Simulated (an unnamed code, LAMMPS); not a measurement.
# Elastic response of Zn23Cd16S39 with crystalline order left by the classical run (78 atoms), part 2 of 3

How stiff is Zn23Cd16S39 with crystalline order left by the classical run (78 atoms), and how do its levels respond to strain?

unnamed code; Kohn-Sham DFT, PBE, PAW (set soft_1), plane waves.

The cell: 23 Zn, 16 Cd and 39 S. The quench rate of 5 K/ps is many orders above laboratory rates. The starting topology of bonds comes from the classical model. Sampling is at Γ alone.

So far. Step 2 (Single point at the start): The r.m.s. force at the start is 0.43 eV/Å. Step 3 (Cell and atoms relaxed): The relaxation converged after 12 steps, with a largest force component of 0.025 eV/Å.

## 4. Single point at the relaxed geometry

One more single point at the end of the walk gives the fuller output and checks the residual forces.

Input file input.yaml:

```yaml
crystal:
  lattice:
    - [12.32858, -0.91556, -0.97402]
    - [-0.91556, 12.72055, 0.9583]
    - [-0.97402, 0.9583, 12.02103]
  atoms:
    - { symbol: Zn, position: [0.74941, 0.57117, 0.0471] }
    - { symbol: Zn, position: [0.28645, 0.55116, 0.29936] }
    - { symbol: Zn, position: [0.92755, 0.07401, 0.99887] }
    - { symbol: Zn, position: [0.9291, 0.0723, 0.31803] }
    - { symbol: Zn, position: [0.52795, 0.71222, 0.14938] }
    - { symbol: Zn, position: [0.6335, 0.96724, 0.28705] }
    [... 66 atom lines left out ...]
    - { symbol: S, position: [0.97734, 0.99128, 0.8636] }
    - { symbol: S, position: [0.85684, 0.41746, 0.75013] }
    - { symbol: S, position: [0.20875, 0.86803, 0.39109] }
    - { symbol: S, position: [0.66269, 0.86263, 0.83148] }
    - { symbol: S, position: [0.62114, 0.55737, 0.52713] }
    - { symbol: S, position: [0.88094, 0.72497, 0.0445] }
kpoints:
  mp_grid: { grid: [1, 1, 1] }
hamiltonian:
  xc: pbe
  pseudopotentials: { kind: paw, paw: { folder: soft_1 } }
scf:
  occupations: { method: gaussian, width: 0.05 }
output:
  forces: true
  stress: true
  populations: intrinsic
  dos:
    method: { smearing: { sigma: 0.08 } }
    de: 0.1
    projected: { site_lists: { Cd: [Cd], S: [S], Zn: [Zn] } }
  eigenvalues: true
  write_density: true
  write_potential: true
  volumetric_format: npy
  elf: true
```

The run is started by

```console
$ dft run input.yaml --threads 4 --pin off --max-ram 8192MiB --backend cpu --events-out ev --progress --plain --runs-dir out
```

Numbers of over 12 decimals in the logs are rounded to 6 here.

What it wrote:

```text
[...]
Crystal: 78 atoms, lattice volume = 1853.456 Å³
Basis set: ecut = 420 eV, 36227 PW (Γ), exchange–correlation on 180×180×162 points (8 copies of the dense FFT grid, shifted against one another)
Bands: 498, of which v1, the nominal top of the filled ones, is band 415 counted from 1 (414 counted from 0)
Symmetry: 1 space group operations
[...]
k-points: 1
[...]
SCF iter   1: F=—  HF=-243646.853037 eV  |F-HF|=—  |Δ(HF+E_count)|=         —  Δρ=3.35e-2  dr2=1.96e1  ethr=3.10e-3  ⟨swp⟩=7.0  Hψ=2073  notcnv=0  defer=54
[...]
SCF iter  13: F=-243641.898005 eV  HF=-243641.898005 eV  |F-HF|=7.24e-8  |Δ(HF+E_count)|=   2.75e-8  Δρ=1.84e-6  dr2=8.77e-8  ethr=1.20e-11  ⟨swp⟩=20.0  Hψ=5116  notcnv=0
SCF 1 converged in 13 iterations: F = -243641.898005 eV  dr2 = 8.77e-8
[...]
SCF converged after 13 iterations
Free energy (F): -243641.898005 eV
[...]
Internal energy: -243641.898005 eV  (E = F + TS)
E sigma→0 (E₀):  -243641.898005 eV
Fermi energy:    6.163447 eV
[...]
--- Forces (eV/Å), atoms counted from 1 ---
  atom   1  Zn     0.00162220    -0.00156725    -0.00062079
  atom   2  Zn    -0.00202739    -0.00243328     0.00057375
  atom   3  Zn    -0.00193814     0.00531835     0.00084670
  atom   4  Zn    -0.00710350     0.00690100     0.00029709
  atom   5  Zn    -0.00386811     0.00412600     0.00296878
  atom   6  Zn     0.00404725    -0.00103305    -0.00318239
  atom   7  Zn     0.00534562     0.00433861     0.00236475
  atom   8  Zn     0.00375471     0.00964116     0.00096915
  atom   9  Zn     0.00462893     0.00544478    -0.00353349
  atom  10  Zn    -0.00735934     0.00623803     0.00006168
  atom  11  Zn     0.00014710     0.00301048     0.00212473
  atom  12  Zn     0.00749091     0.00584951    -0.00022757
  atom  13  Zn     0.01174876    -0.00416065     0.00428188
  atom  14  Zn     0.00937389    -0.01495464    -0.00883564
[...]
atom  77  S      0.00134303    -0.00222820    -0.00259980
  atom  78  S     -0.00301918    -0.00057807     0.00158931
  max |Σ_I F_I| component: 7.59e-5 eV/Å
--- Stress (GPa, compression-positive) ---
        0.016397      -0.017282      -0.011496
       -0.017282       0.016108      -0.002260
       -0.011496      -0.002260      -0.002996
  P = ⅓ Tr σ = 0.0098 GPa (0.098 kbar)
--- Band table (eV) ---
[...]
--- intrinsic populations: 78 sites ---
  site symbol       q [e]
     0     Zn     10.7349
     1     Zn     10.7375
     2     Zn     10.7500
[...]
77      S      7.2499
  spilling = -0.000000 (of n_electrons = 830.000000)
```

The job ended after 49 s (4 threads of Arm Neoverse V2, shared host; peak memory 2.8 GiB).

The run gave:

| Property | Result |
| --- | --- |
| free energy | -243641.8980 eV |
| free energy per atom | -3123.6141 eV/atom |
| SCF cycles | 13 |
| pressure | 0.009836 GPa |
| r.m.s. force component | 0.0057 eV/Å |
| longest force | 0.02717 eV/Å |
| Fermi energy | 6.163 eV |
| gap (highest filled to lowest empty level) | 1.127 eV |

Intrinsic-atomic-orbital charges by element and coordination:

| element | coordination | atoms | mean charge (e) | spread | least | most |
| --- | --- | --- | --- | --- | --- | --- |
| Cd | all | 16 | 1.22 | 0.0133 | 1.20 | 1.24 |
| Cd | 3 | 4 | 1.20 | 0.0039 | 1.20 | 1.21 |
| Cd | 4 | 12 | 1.23 | 0.0085 | 1.22 | 1.24 |
| S | all | 39 | -1.24 | 0.0156 | -1.27 | -1.21 |
| S | 3 | 6 | -1.23 | 0.0084 | -1.24 | -1.21 |
| S | 4 | 33 | -1.25 | 0.0146 | -1.27 | -1.22 |
| Zn | all | 23 | 1.26 | 0.0097 | 1.23 | 1.28 |
| Zn | 3 | 2 | 1.23 | 0.0023 | 1.23 | 1.24 |
| Zn | 4 | 21 | 1.26 | 0.0066 | 1.25 | 1.28 |

States in the cell by windows of 1 eV, zero at the Fermi level; the larger projections on atomic orbitals stand beside the total:

| from (eV) | to (eV) | total | Zn d | S p | Cd d | Zn s | S s |
| --- | --- | --- | --- | --- | --- | --- | --- |
| -14 | -13 | 21.2 | 0.3 | 0.1 | 0.7 | 2.2 | 16.7 |
| -13 | -12 | 46.4 | 1.3 | 0.2 | 1.7 | 2.1 | 39.7 |
| -12 | -11 | 10.4 | 0.4 | 0.1 | 0.3 | 0.5 | 8.8 |
| -11 | -10 | 0.0 | 0.0 | 0.0 | 0.0 | 0.0 | 0.0 |
| -10 | -9 | 3.1 | 0.0 | 0.2 | 2.9 | 0.0 | 0.0 |
| -9 | -8 | 125.3 | 1.2 | 4.2 | 118.1 | 0.4 | 1.1 |
| -8 | -7 | 64.2 | 30.7 | 2.5 | 29.7 | 0.3 | 0.7 |
| -7 | -6 | 195.5 | 183.1 | 7.7 | 1.4 | 1.2 | 1.3 |
| -6 | -5 | 22.4 | 3.6 | 12.1 | 0.4 | 4.2 | 0.6 |
| -5 | -4 | 41.3 | 2.7 | 25.7 | 0.9 | 4.1 | 1.8 |
| -4 | -3 | 42.6 | 2.0 | 33.7 | 0.9 | 1.5 | 1.5 |
| -3 | -2 | 59.4 | 2.0 | 53.0 | 1.2 | 0.4 | 0.3 |
| -2 | -1 | 58.6 | 2.0 | 52.8 | 1.3 | 0.2 | 0.2 |
| -1 | 0 | 11.7 | 0.4 | 10.6 | 0.2 | 0.1 | 0.1 |
| 0 | 1 | 2.0 | 0.0 | 0.2 | 0.0 | 0.5 | 0.5 |
| 1 | 2 | 4.3 | 0.0 | 1.0 | 0.0 | 0.3 | 0.3 |
| 2 | 3 | 31.7 | 0.0 | 5.9 | 0.0 | 5.1 | 1.7 |
| 3 | 4 | 41.0 | 0.1 | 7.9 | 0.0 | 8.9 | 1.4 |
| 4 | 5 | 41.7 | 0.0 | 5.1 | 0.0 | 5.9 | 0.4 |

The curve was stored every 0.10 eV, coarse against its broadening of 0.08 eV, so these counts are rough.

The stored curve holds about 702 of the 830 electrons; the rest, give or take the few that broadening carries across the Fermi level, lie in deeper levels below its range.

The levels nearest the highest filled one (over half full), pooled over k-points and spins:

| level less the highest filled one (eV) | occupation |
| --- | --- |
| -0.448 | 2 |
| -0.385 | 2 |
| -0.361 | 2 |
| -0.290 | 2 |
| -0.216 | 2 |
| 0 | 2 |
| 1.13 | 0 |
| 2.32 | 0 |
| 2.47 | 0 |
| 2.55 | 0 |
| 2.67 | 0 |
| 2.75 | 0 |

ELF in the ac plane at fractional y = 0.710, with atoms of Zn and Cd and S within 0.2 Å of it. It is the smooth field of the valence electrons, not physical close to the nuclei.

Ten even steps from '0' (0.00) to '9' (0.87), each cell a mean:
```
11122100003796017962000000147999852
01233210003798579731110000013554310
01233100001478985211111000000110000
11111110000124431000011100000122210
11111121100000111000111000013577752
10001122100001233211110000147998984
10001111000135799753100000269976994
11111100001368757996200001269988984
11222100001489403896100000147888742
01343200001479769963100000013443210
01232100001257887421111000000100000
01111100000012331100111000000122110
12333211000000111000011000013677642
25884311100001222101111000158999972
36984211000136887421100000379856982
23432110001478789963000001479868972
11211100002697117973000000258988741
01123210002698469852100000024554210
01232100001478997311111000001110000
01111110000124432000111100001123321
11111121100000111000111000013688874
10000122100001332101111000147987995
10001121100147897531100000269821796
11111110001488679962000000369855995
```
Columns run along a (12.4 Å), rows up along c (12.1 Å). Atoms in or near the plane, at fractional coordinates: Zn at (0.53, 0.15), Zn at (0.07, 0.08), Zn at (0.07, 0.75), Zn at (0.53, 0.48), Zn at (0.53, 0.83), Cd at (0.07, 0.41), S at (0.44, 0.64), S at (0.42, 0.97), S at (0.42, 0.30), S at (0.88, 0.04).

Valence density in the ac plane at fractional y = 0.710, with atoms of Zn and Cd and S within 0.2 Å of it. It is the smooth field of the valence electrons, not physical close to the nuclei.

Ten steps, logarithmic in the rise over the least value, from '0' (0 e/Å³) to '9' (24 e/Å³), each cell a mean:
```
00000000000133223210000000001222110
00000000000123333211000000000110000
00000000000012222244210000000000000
00111000000000012599520000000000000
13442100000000002588410000000111110
27984100000000011232100000001233221
36863100000001122211000000012333322
12221000000012333321000000012333221
00000000000123323321000000001222100
00000000000112333211000000000000000
00000000000011222222100000000000000
00111000000000012477410000000000000
13453100000000012799410000000111100
37886210000000012354200000001233211
47986200000001122211000000012333322
25552100000012333210000000012333211
01110000000123223210000000011222100
00000000000123333210000000000110000
00000000000012222222100000000000000
00010000000000112587410000000000000
12332100000000013798410000000112110
25885200000000012354100000001233321
25884100000001222211000000012332332
12321000000123333210000000012333321
```
Columns run along a (12.4 Å), rows up along c (12.1 Å). Atoms in or near the plane, at fractional coordinates: Zn at (0.53, 0.15), Zn at (0.07, 0.08), Zn at (0.07, 0.75), Zn at (0.53, 0.48), Zn at (0.53, 0.83), Cd at (0.07, 0.41), S at (0.44, 0.64), S at (0.42, 0.97), S at (0.42, 0.30), S at (0.88, 0.04).

Between filled and empty levels lie 1.13 eV (at Γ alone); a semilocal functional tends to put such gaps too low. In a disordered cell it changes from sample to sample, and tail or defect levels can set it. Mean intrinsic-atomic-orbital charges: Cd +1.22, S -1.24, Zn +1.26 e.

## 5. Volume -3 %

The relaxed cell is scaled evenly and the atoms are relaxed again; the stress at the end gives one point of P(V).

input.yaml, the sections that differ from step 4:

```yaml
crystal:
  lattice:
    - [12.20404, -0.90631, -0.96418]
    - [-0.90631, 12.59205, 0.94862]
    - [-0.96418, 0.94862, 11.8996]
  atoms:
    [... the 78 atom lines of step 4 ...]
output:
  forces: true
  eigenvalues: true
  stress: true
relax:
  f_tol: 0.05
  max_steps: 70
# kpoints, hamiltonian, scf: as in step 4
```

What it wrote:

```text
Warning: output.stress: scf.convergence.dr2_threshold = 1e-7 eV (the SCF's general default) is looser than the 7.8e-9 eV advised for a printed stress (1e-10 eV for each atom of the cell: 78). What an SCF threshold leaves in a stress goes as its square root, and in the free energy as the threshold itself, and one threshold admits the most on a small cell: [...]
[...]
Crystal: 78 atoms, lattice volume = 1797.853 Å³
Basis set: ecut = 420 eV, 35129 PW (Γ), exchange–correlation on 180×180×162 points (8 copies of the dense FFT grid, shifted against one another)
Bands: 498, of which v1, the nominal top of the filled ones, is band 415 counted from 1 (414 counted from 0)
Symmetry: 1 space group operations
[...]
k-points: 1
[...]
SCF iter   1: F=—  HF=-243646.597498 eV  |F-HF|=—  |Δ(HF+E_count)|=         —  Δρ=3.37e-2  dr2=1.96e1  ethr=3.10e-3  ⟨swp⟩=7.0  Hψ=2073  notcnv=0  defer=56
[...]
SCF iter   9: F=-243641.579367 eV  HF=-243641.579305 eV  |F-HF|=6.28e-5  |Δ(HF+E_count)|=   5.66e-5  Δρ=4.09e-5  dr2=5.42e-5  ethr=7.53e-9  ⟨swp⟩=18.0  Hψ=3237  notcnv=0
SCF 1 converged in 9 iterations: F = -243641.579367 eV  dr2 = 5.42e-5
[...]
relax step   1: F+E_penalty+E_count = -243641.57936736 eV  Δ(F+E_penalty+E_count) = +0.000e0 eV  max|allowed force component| = 2.005e-1 eV/Å  Δτ_max = 0.0000 Å  (9 SCF iters, dr2 threshold 6.25e-5 eV, accepted)
[...]
relax step   2: F+E_penalty+E_count = -243641.63809150 eV  Δ(F+E_penalty+E_count) = -5.872e-2 eV  max|allowed force component| = 7.496e-2 eV/Å  Δτ_max = 0.0671 Å  (7 SCF iters, dr2 threshold 2.51e-6 eV, accepted)
[...]
relax step   3: F+E_penalty+E_count = -243641.64565820 eV  Δ(F+E_penalty+E_count) = -7.567e-3 eV  max|allowed force component| = 2.046e-2 eV/Å  Δτ_max = 0.0259 Å  (8 SCF iters, accepted)
SCF converged after 8 iterations
Free energy (F): -243641.645658 eV
[...]
Internal energy: -243641.645658 eV  (E = F + TS)
E sigma→0 (E₀):  -243641.645658 eV
Fermi energy:    6.562359 eV
[...]
--- Forces (eV/Å), atoms counted from 1 ---
  atom   1  Zn     0.00683812     0.00300787     0.00052978
  atom   2  Zn     0.00042452    -0.00311564     0.00605285
  atom   3  Zn    -0.00496132     0.01864292    -0.00060683
  atom   4  Zn     0.00099510     0.01094078    -0.00288739
  atom   5  Zn     0.00107598     0.00679629     0.00463296
  atom   6  Zn     0.01186691     0.00298864     0.00746669
  atom   7  Zn    -0.00201078     0.00251531    -0.00245477
  atom   8  Zn    -0.00325695     0.00155287    -0.00617240
  atom   9  Zn     0.02046003     0.00363730    -0.00542178
  atom  10  Zn     0.01094876     0.00602541    -0.00352459
  atom  11  Zn    -0.00649402     0.00206919     0.00593779
  atom  12  Zn    -0.00059730    -0.00004369    -0.00021353
  atom  13  Zn     0.00692204     0.00178360    -0.00008818
  atom  14  Zn     0.00510477    -0.00347639    -0.00971920
[...]
atom  77  S     -0.00309166     0.00185950     0.00423613
  atom  78  S     -0.00470761    -0.00481091     0.00423857
  max |Σ_I F_I| component: 2.03e-5 eV/Å
--- Stress (GPa, compression-positive) ---
        1.286859       0.209012      -0.066825
        0.209012       1.457140       0.040249
       -0.066825       0.040249       1.701910
  P = ⅓ Tr σ = 1.4820 GPa (14.820 kbar)
--- Band table (eV) ---
[...]
--- Relaxed structure (3 steps of the walk, 3 accepted, 0 SCFs on fresh bases) ---
  F+E_penalty+E_count = -243641.64565820 eV   max|allowed force component| = 2.046e-2 eV/Å
  atoms:
    - { symbol: Zn, position: [0.749597, 0.570995, 0.047191] }
    - { symbol: Zn, position: [0.286425, 0.551096, 0.299598] }
    - { symbol: Zn, position: [0.929607, 0.072746, 0.999266] }
    - { symbol: Zn, position: [0.931671, 0.070407, 0.318636] }
[...]
- { symbol: S, position: [0.880846, 0.724906, 0.044426] }
```

Wall time 91 s (4 threads); peak memory 2.7 GiB; 5.9 min of CPU time.

The program notes that the SCF threshold is loose for the stress.

The relaxation converged after 3 steps, 0.0663 eV below its start, with a largest force component of 0.020 eV/Å.

Volume -3 %: the energy stands 0.252 eV above that of the reference, at a pressure of 1.48 GPa.

## 6. Volume +3 %

The relaxed cell is scaled to another volume.

input.yaml, the sections that differ from step 5:

```yaml
crystal:
  lattice:
    - [12.45065, -0.92463, -0.98366]
    - [-0.92463, 12.8465, 0.96779]
    - [-0.98366, 0.96779, 12.14006]
  atoms:
    [... the 78 atom lines of step 4 ...]
# kpoints, hamiltonian, scf, output, relax: as in step 5
```

What it wrote:

```text
[...]
Crystal: 78 atoms, lattice volume = 1909.059 Å³
Basis set: ecut = 420 eV, 37329 PW (Γ), exchange–correlation on 180×180×180 points (8 copies of the dense FFT grid, shifted against one another)
Bands: 498, of which v1, the nominal top of the filled ones, is band 415 counted from 1 (414 counted from 0)
Symmetry: 1 space group operations
[...]
k-points: 1
[...]
SCF iter   1: F=—  HF=-243646.526389 eV  |F-HF|=—  |Δ(HF+E_count)|=         —  Δρ=3.33e-2  dr2=1.96e1  ethr=3.10e-3  ⟨swp⟩=7.0  Hψ=2109  notcnv=0  defer=53
[...]
SCF iter   9: F=—  HF=-243641.619657 eV  |F-HF|=—  |Δ(HF+E_count)|=   1.21e-4  Δρ=4.34e-5  dr2=4.74e-5  ethr=4.63e-8  ⟨swp⟩=2.0  Hψ=651  notcnv=0  defer=77
SCF iter  10: F=-243641.619726 eV  HF=-243641.619720 eV  |F-HF|=6.18e-6  |Δ(HF+E_count)|=   6.26e-5  Δρ=1.63e-5  dr2=9.24e-6  ethr=5.71e-9  ⟨swp⟩=16.0  Hψ=2870  notcnv=0
SCF 1 converged in 10 iterations: F = -243641.619726 eV  dr2 = 9.24e-6
[...]
relax step   1: F+E_penalty+E_count = -243641.61972571 eV  Δ(F+E_penalty+E_count) = +0.000e0 eV  max|allowed force component| = 1.767e-1 eV/Å  Δτ_max = 0.0000 Å  (10 SCF iters, dr2 threshold 6.25e-5 eV, accepted)
[...]
relax step   2: F+E_penalty+E_count = -243641.67264094 eV  Δ(F+E_penalty+E_count) = -5.292e-2 eV  max|allowed force component| = 5.507e-2 eV/Å  Δτ_max = 0.0706 Å  (10 SCF iters, accepted)
[...]
relax step   3: F+E_penalty+E_count = -243641.67820647 eV  Δ(F+E_penalty+E_count) = -5.566e-3 eV  max|allowed force component| = 2.089e-2 eV/Å  Δτ_max = 0.0180 Å  (8 SCF iters, accepted)
SCF converged after 8 iterations
Free energy (F): -243641.678206 eV
[...]
Internal energy: -243641.678206 eV  (E = F + TS)
E sigma→0 (E₀):  -243641.678206 eV
Fermi energy:    5.784382 eV
[...]
Σ components = -243641.678206   (vs F -243641.678206, Δ=0.00e0)
--- Forces (eV/Å), atoms counted from 1 ---
  atom   1  Zn    -0.00634570    -0.00402462     0.00008578
  atom   2  Zn    -0.00140241    -0.00140175    -0.00260961
  atom   3  Zn    -0.00882480    -0.02088672    -0.00016179
  atom   4  Zn    -0.01236598    -0.01367856     0.00405540
[...]
atom  78  S     -0.00167525     0.00687234    -0.00706993
  max |Σ_I F_I| component: 1.74e-5 eV/Å
--- Stress (GPa, compression-positive) ---
       -1.066064      -0.213541       0.037955
       -0.213542      -1.226101      -0.045049
        0.037955      -0.045049      -1.490299
  P = ⅓ Tr σ = -1.2608 GPa (-12.608 kbar)
--- Band table (eV) ---
[...]
--- Relaxed structure (3 steps of the walk, 3 accepted, 0 SCFs on fresh bases) ---
  F+E_penalty+E_count = -243641.67820647 eV   max|allowed force component| = 2.089e-2 eV/Å
  atoms:
    - { symbol: Zn, position: [0.748842, 0.571464, 0.046663] }
    - { symbol: Zn, position: [0.286359, 0.550846, 0.299471] }
    - { symbol: Zn, position: [0.925256, 0.075537, 0.998258] }
    - { symbol: Zn, position: [0.926696, 0.074006, 0.317310] }
[...]
- { symbol: S, position: [0.881041, 0.724909, 0.044611] }
```

It took 1.7 min on 4 threads; peak memory 2.9 GiB; 6.5 min of CPU time.

The relaxation converged after 3 steps, 0.0585 eV below its start, with a largest force component of 0.021 eV/Å.

Volume +3 %: the energy stands 0.220 eV above that of the reference, at a pressure of -1.26 GPa.

[end of part 2 of 3]

[Logs are printed without paths, hosts, clocks, repeated set-up lines and the standing remarks that a program may print on its own settings, such as how far it seeks lower states.]

[Hosts, paths, dates, database ids (printed as entryN), source tags and the programs' standing remarks are cut or masked in the printed files.]
